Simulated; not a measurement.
Computed results, one entry a study.

```json
{"subject": "LaP (model cell, started as CsCl type): the cell at rest", "lattice_ang": [[3.6415, -0.0, 0.0], [-0.0, 3.6415, -0.0], [0.0, -0.0, 3.6415]], "atoms": [["La", 1.0, 0.0, 0.0], ["P", 0.5, 0.5, 0.5]], "method": "DFT PBE, scalar-relativistic, plane waves, PAW", "program": "unnamed code", "settings_of_one_run": "cutoff 420 eV, 12×12×12 k-mesh, Methfessel-Paxton occupations, smearing width 0.15 eV", "cost": "3 runs, 7.2 s in all on 4 threads of Arm Neoverse V2, shared host (the runs of this entry)", "notes": "The structure was built from a prototype and need not be the compound’s stable phase. Spin-orbit coupling is left out, which can matter for the heavy elements here. The starting cell was built on a prototype and not taken from a measurement, so the phase need not exist.", "results": {"space_group_after_relaxation_within_0p01_a": "Pm-3m", "lattice_constant_a": "3.641 Å", "lattice_constant_b": "3.641 Å", "lattice_constant_c": "3.641 Å", "volume_per_atom": "24.1 Å³"}}
```

[Logs are printed without paths, hosts, clocks, repeated set-up lines and the standing remarks that a program may print on its own settings, such as how far it seeks lower states.]

[Hosts, paths, dates, database ids (printed as entryN), source tags and the programs' standing remarks are cut or masked in the printed files.]
